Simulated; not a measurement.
**ScCl3 monolayer in a perpendicular field**

Aim: how the ScCl3 monolayer screens a field along its normal, and what the field does to its bands. A positive field points along +c.

Calculated with an electronic-structure code; plane-wave DFT, PBE-D3(BJ), built-in PAW, in the first sound run; inputs show where later runs differ.

## (1) Set-up

The cell holds 8 atoms: 6 Cl and 2 Sc. Its edges and angles: a = 6.703 Å, b = 6.702 Å, c = 37.156 Å, α = 90.0°, β = 90.0°, γ = 120.0°. Vacuum lies along c.

## (2) Relaxing the slab

The starting cell is a guess, so the in-plane lattice and the atoms are relaxed first, with the slab cut off from its images along the normal.

File input.yaml:

```yaml
crystal:
  lattice:
    - [6.7025, 0.0, 0.0]
    - [-3.35125, 5.8045352689, 0.0]
    - [0.0, 0.0, 37.1563400016]
  atoms:
    - { symbol: Cl, position: [0.64, 0.0, 0.458871891] }
    - { symbol: Cl, position: [0.0, 0.64, 0.458871891] }
    - { symbol: Cl, position: [0.36, 0.36, 0.458871891] }
    - { symbol: Sc, position: [0.3333333333, 0.6666666667, 0.5] }
    - { symbol: Sc, position: [0.6666666667, 0.3333333333, 0.5] }
    - { symbol: Cl, position: [0.36, 0.0, 0.541128109] }
    - { symbol: Cl, position: [0.0, 0.36, 0.541128109] }
    - { symbol: Cl, position: [0.64, 0.64, 0.541128109] }
  periodic: [true, true, false]
kpoints:
  mp_grid: { grid: [6, 6, 1] }
hamiltonian:
  xc: pbe
  dispersion: d3bj
scf:
  occupations: { method: fermi_dirac, width: 0.05 }
  convergence: { dr2_threshold: 1.0e-09 }
relax:
  f_tol: 0.004
  max_steps: 90
  cell: {}
output:
  write_potential: true
  write_density: true
  volumetric_format: npy
```

Command:

```bash
$ dft run input.yaml --threads 4 --pin off --max-ram 12288MiB --backend cpu --events-out ev --progress --plain --runs-dir out
```

Numbers of over 12 decimals in the logs are rounded to 6 here.

The log of the run:

```text
Warning: relax.cell: scf.convergence.dr2_threshold = 1e-9 eV is looser than the 4.69296250896e-10 eV advised for a relaxation that steers and ends on the stress (1e-10 eV for each atom of the cell: 8, times the square of relax.cell.stress_2d_tol = 0.05 N/m over 13.1 Å (the atoms' height at the walk's start and 5 Å past either face), 3.830e-2 GPa, over a crystal's default 0.05). What an SCF threshold leaves in a stress goes as its square root, and in the free energy as the threshold itself, and one threshold admits the most on a small cell: [figures from the program's tests cut] Set scf.convergence.dr2_threshold to 4.69296250896e-10 eV or tighter. [rest of the remark cut]
Engine: dft, x86_64-unknown-linux-gnu
Pseudopotentials: kind: paw
Pseudopotential: Cl, paw, valence charge 7, recommended cutoff 420 eV (normal), Cl.paw
Pseudopotential: Sc, paw, valence charge 11, recommended cutoff 420 eV (normal), Sc.paw
Functional definition: PBE
  parameter kappa = 0.804
  parameter beta = 0.066725
  exchange = pbe_x(kappa = kappa, mu = beta*pi^2/3)
  correlation = pbe_c(beta = beta)
Crystal: 8 atoms, lattice volume = 1445.564 Å³
Basis set: ecut = 420 eV, 28277 PW (Γ), exchange–correlation on 90×90×500 points (8 copies of the dense FFT grid, shifted against one another)
Bands: 40, of which v1, the nominal top of the filled ones, is band 32 counted from 1 (31 counted from 0)
Symmetry: 12 space group operations
Space group: P-31m (ITA 162), of the structure as read, at distance tolerance 1.1e-4 Å
k-points: 7 of 36
Non-local potential: Cl, projectors of the file, l = 0: 2, l = 1: 2, l = 2: 2
Non-local potential: Sc, projectors of the file, l = 0: 3, l = 1: 2, l = 2: 3, l = 3: 1
PAW form: soft (Blöchl's): semilocal exchange-correlation on the pseudo side does not see the compensation charge
PAW one-centre angular grid: Cl, 110 points (default); XC on 64 Gauss nodes
PAW one-centre angular grid: Sc, 590 points (default); XC on 64 Gauss nodes
Initial density: superposition of atomic densities (neutral atoms: chi_scale 0, normalization atom), corrected by the library's trained network
Initial wavefunctions: pseudopotential atomic-orbital guess
Functional: x = pbe(κ = 0.804, μ = 0.219515), c = pbe(β = 0.066725)
SCF iter   1: F=—  HF=-10766.062506 eV  |F-HF|=—  |Δ(HF+E_count)|=         —  Δρ=4.52e-4  dr2=5.58e-3  ethr=1.77e-3  ⟨swp⟩=8.4  Hψ=1335  notcnv=0
preconditioner: auto → Resta (q_TF=auto, 1.623 Å⁻¹)  ε∞=1.7  [insulator: Δε(μ)=3.348 eV  Ē_g=7.814 eV  σ=0.050 eV  W_gap=1.00  n_scr=108 (ndim 8)  ℏωp=6.8 eV  f_vac=0.816  D(μ)=0.00/eV (n_scr^D=0)  ε∞_Penn≈1.7  vacuum switching on, ρ_ref=4.4e-3 e/Å³]
SCF iter   2: F=—  HF=-10766.065942 eV  |F-HF|=—  |Δ(HF+E_count)|=   3.44e-3  Δρ=2.79e-4  dr2=2.15e-3  ethr=8.72e-6  ⟨swp⟩=3.6  Hψ=738  notcnv=0  defer=13
SCF iter   3: F=—  HF=-10766.066076 eV  |F-HF|=—  |Δ(HF+E_count)|=   1.33e-4  Δρ=1.36e-4  dr2=1.68e-4  ethr=3.37e-6  ⟨swp⟩=2.1  Hψ=386  notcnv=0  defer=13
SCF iter   4: F=—  HF=-10766.067037 eV  |F-HF|=—  |Δ(HF+E_count)|=   9.62e-4  Δρ=3.51e-5  dr2=1.80e-5  ethr=2.63e-7  ⟨swp⟩=3.3  Hψ=623  notcnv=0  defer=13
SCF iter   5: F=—  HF=-10766.067065 eV  |F-HF|=—  |Δ(HF+E_count)|=   2.76e-5  Δρ=1.06e-5  dr2=1.23e-6  ethr=2.82e-8  ⟨swp⟩=2.6  Hψ=491  notcnv=0  defer=13
SCF iter   6: F=—  HF=-10766.066807 eV  |F-HF|=—  |Δ(HF+E_count)|=   2.58e-4  Δρ=2.21e-6  dr2=6.35e-8  ethr=1.93e-9  ⟨swp⟩=2.6  Hψ=557  notcnv=0  defer=13
SCF iter   7: F=—  HF=-10766.066807 eV  |F-HF|=—  |Δ(HF+E_count)|=   1.02e-8  Δρ=7.03e-7  dr2=5.45e-9  ethr=9.92e-11  ⟨swp⟩=2.7  Hψ=555  notcnv=0  defer=13
SCF iter   8: F=-10766.066807 eV  HF=-10766.066807 eV  |F-HF|=3.02e-9  |Δ(HF+E_count)|=   3.06e-9  Δρ=2.68e-7  dr2=5.94e-10  ethr=1.56e-12  ⟨swp⟩=9.1  Hψ=1831  notcnv=0
SCF 1 converged in 8 iterations: F = -10766.066807 eV  dr2 = 5.94e-10
  greatest PAW one-centre occupation: 0.998 electrons in one spin orbital (limit 2), on the Sc atom at site 4 (counted from 0), in its partial waves of l = 0
relax step   1: F+E_penalty+E_count = -10766.06680660 eV  Δ(F+E_penalty+E_count) = +0.000e0 eV  max|allowed force component| = 1.024e0 eV/Å  Δτ_max = 0.0000 Å  P = -3.712 N/m  Ω = 1445.564 Å³  fix = [c, alpha, beta]  reactions: c -0.000 N/m  (8 SCF iters, accepted)
Crystal: 8 atoms, lattice volume = 1416.453 Å³
Basis set: ecut = 420 eV, 27641 PW (Γ), exchange–correlation on 90×90×500 points (8 copies of the dense FFT grid, shifted against one another)
Initial density: handed on by an earlier stage of this run
Initial wavefunctions: those handed on with the density
iter 1 solved again at ethr=1.80e-3 eV; its pass at ethr=3.10e-3 eV (dr2=1.15e0 eV) is discarded
SCF iter   1: F=—  HF=-10767.007554 eV  |F-HF|=—  |Δ(HF+E_count)|=         —  Δρ=5.57e-3  dr2=1.27e0  ethr=1.80e-3  ⟨swp⟩=1.3  Hψ=1551  notcnv=0
preconditioner: auto → Resta (q_TF=auto, 1.628 Å⁻¹)  ε∞=1.7  [insulator: Δε(μ)=3.471 eV  Ē_g=8.232 eV  σ=0.050 eV  W_gap=1.00  n_scr=108 (ndim 8)  ℏωp=6.8 eV  f_vac=0.826  D(μ)=0.00/eV (n_scr^D=0)  ε∞_Penn≈1.7  vacuum switching on, ρ_ref=4.9e-3 e/Å³]
SCF iter   2: F=—  HF=-10766.798863 eV  |F-HF|=—  |Δ(HF+E_count)|=   2.09e-1  Δρ=3.54e-3  dr2=3.21e-1  ethr=1.80e-3  ⟨swp⟩=3.9  Hψ=683  notcnv=0
SCF iter   3: F=—  HF=-10766.720879 eV  |F-HF|=—  |Δ(HF+E_count)|=   7.80e-2  Δρ=1.08e-3  dr2=1.18e-2  ethr=5.01e-4  ⟨swp⟩=3.0  Hψ=533  notcnv=0  defer=8
SCF iter   4: F=—  HF=-10766.719059 eV  |F-HF|=—  |Δ(HF+E_count)|=   1.82e-3  Δρ=4.14e-4  dr2=3.06e-3  ethr=1.84e-5  ⟨swp⟩=2.4  Hψ=568  notcnv=0  defer=14
SCF iter   5: F=—  HF=-10766.718332 eV  |F-HF|=—  |Δ(HF+E_count)|=   7.27e-4  Δρ=9.03e-5  dr2=1.16e-4  ethr=4.78e-6  ⟨swp⟩=3.1  Hψ=590  notcnv=0  defer=14
SCF iter   6: F=—  HF=-10766.718336 eV  |F-HF|=—  |Δ(HF+E_count)|=   4.46e-6  Δρ=2.69e-5  dr2=7.96e-6  ethr=1.81e-7  ⟨swp⟩=3.7  Hψ=637  notcnv=0  defer=14
SCF iter   7: F=—  HF=-10766.718374 eV  |F-HF|=—  |Δ(HF+E_count)|=   3.77e-5  Δρ=4.96e-6  dr2=5.35e-7  ethr=1.24e-8  ⟨swp⟩=2.3  Hψ=507  notcnv=0  defer=14
SCF iter   8: F=—  HF=-10766.718114 eV  |F-HF|=—  |Δ(HF+E_count)|=   2.61e-4  Δρ=2.50e-6  dr2=1.29e-7  ethr=8.36e-10  ⟨swp⟩=2.3  Hψ=440  notcnv=0  defer=14
SCF iter   9: F=-10766.718114 eV  HF=-10766.718114 eV  |F-HF|=9.37e-10  |Δ(HF+E_count)|=   1.28e-8  Δρ=2.28e-7  dr2=8.57e-10  ethr=1.56e-12  ⟨swp⟩=9.4  Hψ=2489  notcnv=0
SCF 2 converged in 9 iterations: F = -10766.718114 eV  dr2 = 8.57e-10
[...]
SCF iter   3: F=—  HF=-10766.849257 eV  |F-HF|=—  |Δ(HF+E_count)|=   4.40e-3  Δρ=4.06e-4  dr2=1.87e-3  ethr=3.29e-5  ⟨swp⟩=2.3  Hψ=465  notcnv=0
SCF iter   4: F=—  HF=-10766.848960 eV  |F-HF|=—  |Δ(HF+E_count)|=   2.97e-4  Δρ=8.16e-5  dr2=8.86e-5  ethr=2.93e-6  ⟨swp⟩=3.4  Hψ=573  notcnv=0
SCF iter   5: F=—  HF=-10766.848935 eV  |F-HF|=—  |Δ(HF+E_count)|=   2.54e-5  Δρ=2.28e-5  dr2=1.05e-5  ethr=1.39e-7  ⟨swp⟩=2.9  Hψ=510  notcnv=0
SCF iter   6: F=—  HF=-10766.848926 eV  |F-HF|=—  |Δ(HF+E_count)|=   8.28e-6  Δρ=1.10e-5  dr2=3.73e-6  ethr=1.64e-8  ⟨swp⟩=2.7  Hψ=541  notcnv=0
SCF iter   7: F=—  HF=-10766.848666 eV  |F-HF|=—  |Δ(HF+E_count)|=   2.60e-4  Δρ=2.58e-6  dr2=1.97e-7  ethr=5.82e-9  ⟨swp⟩=2.1  Hψ=399  notcnv=0
SCF iter   8: F=-10766.848666 eV  HF=-10766.848666 eV  |F-HF|=1.87e-9  |Δ(HF+E_count)|=   3.32e-8  Δρ=2.98e-7  dr2=6.27e-10  ethr=1.56e-12  ⟨swp⟩=10.3  Hψ=2525  notcnv=0
SCF 3 converged in 8 iterations: F = -10766.848666 eV  dr2 = 6.27e-10
relax step   3: F+E_penalty+E_count = -10766.84866641 eV  Δ(F+E_penalty+E_count) = -1.306e-1 eV  max|allowed force component| = 3.938e-2 eV/Å  Δτ_max = 0.0741 Å  P = -0.872 N/m  Ω = 1374.422 Å³  energy of the carried Pulay correction = +4.503e-4 eV  fix = [c, alpha, beta]  reactions: c -0.000 N/m  (8 SCF iters, accepted)
[...]
relax step   4: F+E_penalty+E_count = -10766.89015268 eV  Δ(F+E_penalty+E_count) = -4.149e-2 eV  max|allowed force component| = 5.014e-2 eV/Å  Δτ_max = 0.0311 Å  P = -0.267 N/m  Ω = 1326.573 Å³  energy of the carried Pulay correction = +7.661e-4 eV  fix = [c, alpha, beta]  reactions: c -0.000 N/m  (8 SCF iters, accepted)
[...]
relax step   5: F+E_penalty+E_count = -10766.89742938 eV  Δ(F+E_penalty+E_count) = -7.277e-3 eV  max|allowed force component| = 1.843e-2 eV/Å  Δτ_max = 0.0292 Å  P = -0.061 N/m  Ω = 1309.771 Å³  energy of the carried Pulay correction = +8.797e-4 eV  fix = [c, alpha, beta]  reactions: c -0.000 N/m  (7 SCF iters, accepted)
[...]
relax step   6: F+E_penalty+E_count = -10766.89805549 eV  Δ(F+E_penalty+E_count) = -6.261e-4 eV  max|allowed force component| = 1.026e-3 eV/Å  Δτ_max = 0.0108 Å  P = -0.009 N/m  Ω = 1305.865 Å³  energy of the carried Pulay correction = +9.062e-4 eV  fix = [c, alpha, beta]  reactions: c -0.000 N/m  (8 SCF iters, accepted)
Initial wavefunctions: pseudopotential atomic-orbital guess (no wavefunctions were taken with the density)
iter 1 solved again at ethr=6.39e-8 eV; its pass at ethr=3.10e-3 eV (dr2=4.09e-5 eV) is discarded
SCF iter   1: F=—  HF=-10766.897482 eV  |F-HF|=—  |Δ(HF+E_count)|=         —  Δρ=3.18e-5  dr2=1.63e-6  ethr=6.39e-8  ⟨swp⟩=5.6  Hψ=2656  notcnv=0
preconditioner: auto → Resta (q_TF=auto, 1.650 Å⁻¹)  ε∞=1.7  [insulator: Δε(μ)=3.866 eV  Ē_g=8.758 eV  σ=0.050 eV  W_gap=1.00  n_scr=108 (ndim 8)  ℏωp=7.1 eV  f_vac=0.820  D(μ)=0.00/eV (n_scr^D=0)  ε∞_Penn≈1.7  vacuum switching on, ρ_ref=5.6e-3 e/Å³]
SCF iter   2: F=—  HF=-10766.897180 eV  |F-HF|=—  |Δ(HF+E_count)|=   3.02e-4  Δρ=1.59e-5  dr2=4.13e-7  ethr=2.55e-9  ⟨swp⟩=2.0  Hψ=502  notcnv=0
SCF iter   3: F=—  HF=-10766.897181 eV  |F-HF|=—  |Δ(HF+E_count)|=   6.71e-7  Δρ=2.13e-6  dr2=8.60e-8  ethr=6.45e-10  ⟨swp⟩=2.0  Hψ=450  notcnv=0
SCF iter   4: F=—  HF=-10766.897181 eV  |F-HF|=—  |Δ(HF+E_count)|=   1.66e-8  Δρ=7.83e-7  dr2=9.13e-9  ethr=1.34e-10  ⟨swp⟩=3.0  Hψ=530  notcnv=0
SCF iter   5: F=-10766.897181 eV  HF=-10766.897181 eV  |F-HF|=6.40e-10  |Δ(HF+E_count)|=  7.13e-10  Δρ=2.27e-7  dr2=2.23e-10  ethr=1.56e-12  ⟨swp⟩=11.3  Hψ=2168  notcnv=0
SCF 7 converged in 5 iterations: F = -10766.897181 eV  dr2 = 2.23e-10
relax step   7: F+E_penalty+E_count = -10766.89718060 eV  Δ(F+E_penalty+E_count) = +8.749e-4 eV  max|allowed force component| = 9.343e-4 eV/Å  Δτ_max = 0.0000 Å  P = -0.009 N/m  Ω = 1305.865 Å³  fix = [c, alpha, beta]  reactions: c -0.000 N/m  stress off target by 9.36e-3 N/m on what of the cell is left free  SCF on the basis re-selected at this cell (its energy is not comparable with the rows above)  (5 SCF iters)
basis re-selected at this cell: Δ(F+E_penalty+E_count) = +8.749e-4 eV, ΔP = -0.000 N/m vs the last step (what re-selecting the basis moved, of the pressure what is left beyond the Pulay correction that the steps carried, after the strain that the cell walked since its last selection, with what the two solves' SCF thresholds leave and, on support functions, any second-order correction that the steps lacked; it is no m [...]
WARN: The output density's exchange-correlation potential varies sharply where the density is thin. Do not read a vacuum level from v_tot or v_xc, or from such a field of the output density. On a cell that repeats whose density bears no net charge and no dipole along the vacuum's axis use v_es (v_loc + v_h of the components); under efield.dipole_correction with no amplitude use v_es + v_field, which holds any externa [...]
SCF converged after 5 iterations
Free energy (F): -10766.897181 eV
Harris-Foulkes:  -10766.897181 eV  (|F-HF|=6.40e-10)
Internal energy: -10766.897181 eV  (E = F + TS)
E sigma→0 (E₀):  -10766.897181 eV
Fermi energy:    -6.230629 eV
--- Per-component energies (eV) ---
  E_band       = -1231.250576
  E_kinetic    = 1488.848260
  E_local      = -86396.804511  (includes V_loc(G=0)·N_el)
  E_nonlocal   = 328.514919
  E_hartree    = 42274.824553
  E_xc         = -853.573711
  E_vxc        = -993.111173  (∫ρ·V_xc dr)
  E_paw        = -5863.554288  (= ΣΔE_a)
  E_vpaw       = -208.347986  (= ΣTr[D̂ρ^β])
  E_aug_tail   = 0.000563  (compensation charges beyond the density's cutoff)
  E_ewald      = 38256.068197
  E_disp       = -1.221162  (pairwise vdW)
  E_smearing   = -0.000000  (= −TS)
  E_closure    = -0.000000  (closes the sum)
  Σ components = -10766.897181   (vs F -10766.897181, Δ=0.00e0)
--- Forces (eV/Å), atoms counted from 1 ---
  atom   1  Cl     0.00049267     0.00000000     0.00093433
  atom   2  Cl    -0.00024634     0.00042667     0.00093433
  atom   3  Cl    -0.00024634    -0.00042667     0.00093433
  atom   4  Sc     0.00000000    -0.00000000    -0.00000000
  atom   5  Sc     0.00000000     0.00000000     0.00000000
  atom   6  Cl    -0.00049267    -0.00000000    -0.00093433
  atom   7  Cl     0.00024634    -0.00042667    -0.00093433
  atom   8  Cl     0.00024634     0.00042667    -0.00093433
  max |Σ_I F_I| component: 5.20e-18 eV/Å
--- 2D stress c σ (N/m, compression-positive) ---
       -0.009363       0.000000      -0.000000
       -0.000000      -0.009363       0.000000
       -0.000000       0.000000      -0.000000
  P = ½ c Tr σ = -0.0094 N/m
--- Band table (eV; the first three rows and the last of 7) ---
  k-point 0: bands = [... 28 lower, -8.3254, -8.3254, -8.1583, -8.1583, -3.9650, -3.9650, -3.9418, -3.8904, ... 4 higher]
  k-point 1: bands = [... 28 lower, -8.4136, -8.3459, -8.2990, -8.2017, -4.0763, -4.0274, -3.9509, -3.7442, ... 4 higher]
  k-point 2: bands = [... 28 lower, -8.6115, -8.4107, -8.2642, -8.2046, -4.2033, -4.1727, -3.9207, -3.7913, ... 4 higher]
  k-point 6: bands = [... 28 lower, -8.5651, -8.4597, -8.3060, -8.3060, -4.2769, -4.2769, -3.9970, -3.7725, ... 4 higher]
--- Relaxed structure (6 steps of the walk, 6 accepted, 1 SCFs on fresh bases) ---
  F+E_penalty+E_count = -10766.89718060 eV   max|allowed force component| = 9.343e-4 eV/Å   (the final SCF, on the basis selected at the relaxed cell)
  cell:  # Å, volume = 1305.8647 Å³
    - [6.370409, 0, 0]
    - [-3.185205, 5.516936, 0]
    - [0, 0, 37.1563400016]
  atoms:
    - { symbol: Cl, position: [0.641193, -1.0426651204335711e-18, 0.461696] }
    - { symbol: Cl, position: [0, 0.641193, 0.461696] }
    - { symbol: Cl, position: [0.358807, 0.358807, 0.461696] }
    - { symbol: Sc, position: [0.333333, 0.666667, 0.5] }
    - { symbol: Sc, position: [0.666667, 0.333333, 0.5] }
    - { symbol: Cl, position: [0.358807, 2.955237061689141e-19, 0.538304] }
    - { symbol: Cl, position: [8.326672684688674e-17, 0.358807, 0.538304] }
    - { symbol: Cl, position: [0.641193, 0.641193, 0.538304] }
```

The job ended after 51 s (4 threads of Intel Xeon Platinum 8375C at 2.90GHz (Ice Lake), shared host; peak memory 2.1 GiB; 3.3 min of CPU time).

Relaxation path:

```tsv
step	energy less that of the first step (eV)	largest force component (eV/Å)	volume (Å³)
1	0.0000	1.0243	1445.56
2	-0.6513	0.3836	1416.45
3	-0.7819	0.0394	1374.42
4	-0.8233	0.0501	1326.57
5	-0.8306	0.0184	1309.77
6	-0.8312	0.0010	1305.86
7*	-0.8304	0.0009	1305.86
```

Relaxation steps marked * repeat the geometry before them on a plane-wave basis chosen anew for their cell, so energy and pressure can jump there.

Forces are held to the 12 operations that the run works with; a distortion that breaks them can't arise in this run.

```tsv
cell as run	before	after	change
a (Å)	6.703	6.370	-5.0 %
b (Å)	6.702	6.370	-5.0 %
```

The atoms that moved most (Å, along periodic axes as changes of fractional coordinates times the final cell, across vacuum about the mean position):

```tsv
atom	dx	dy	dz	length
Cl6	-0.008	0.000	-0.105	0.105
Cl7	0.004	-0.007	-0.105	0.105
Cl8	0.004	0.007	-0.105	0.105
Cl2	-0.004	0.007	0.105	0.105
Cl3	-0.004	-0.007	0.105	0.105
Cl1	0.008	0.000	0.105	0.105
```

Final coordinates:

```cif
data_structure
_symmetry_space_group_name_H-M 'P 1'
_symmetry_Int_Tables_number 1
_cell_length_a 6.3704
_cell_length_b 6.3704
_cell_length_c 37.1563
_cell_angle_alpha 90.000
_cell_angle_beta 90.000
_cell_angle_gamma 120.000
_cell_volume 1305.86
loop_
_atom_site_label
_atom_site_type_symbol
_atom_site_fract_x
_atom_site_fract_y
_atom_site_fract_z
_atom_site_occupancy
Cl1 Cl 0.64119 0.00000 0.46170 1
Cl2 Cl 0.00000 0.64119 0.46170 1
Cl3 Cl 0.35881 0.35881 0.46170 1
Sc4 Sc 0.33333 0.66667 0.50000 1
Sc5 Sc 0.66667 0.33333 0.50000 1
Cl6 Cl 0.35881 0.00000 0.53830 1
Cl7 Cl 0.00000 0.35881 0.53830 1
Cl8 Cl 0.64119 0.64119 0.53830 1
```

Numbers from this step:

| Item | Value |
| --- | --- |
| gap on the k-mesh | 3.866 eV |

The lattice constant a goes from 6.703 to 6.370 Å.

[end of part 1 of 4]

[Logs are printed without paths, hosts, clocks, repeated set-up lines and the standing remarks that a program may print on its own settings, such as how far it seeks lower states.]

[Hosts, paths, dates, database ids (printed as entryN), source tags and the programs' standing remarks are cut or masked in the printed files.]

[Maps of the electrostatic potential energy from the program leave out the sawtooth potential of an applied field or a dipole correction, so their vacuum need not be flat; planar profiles and work functions include it.]
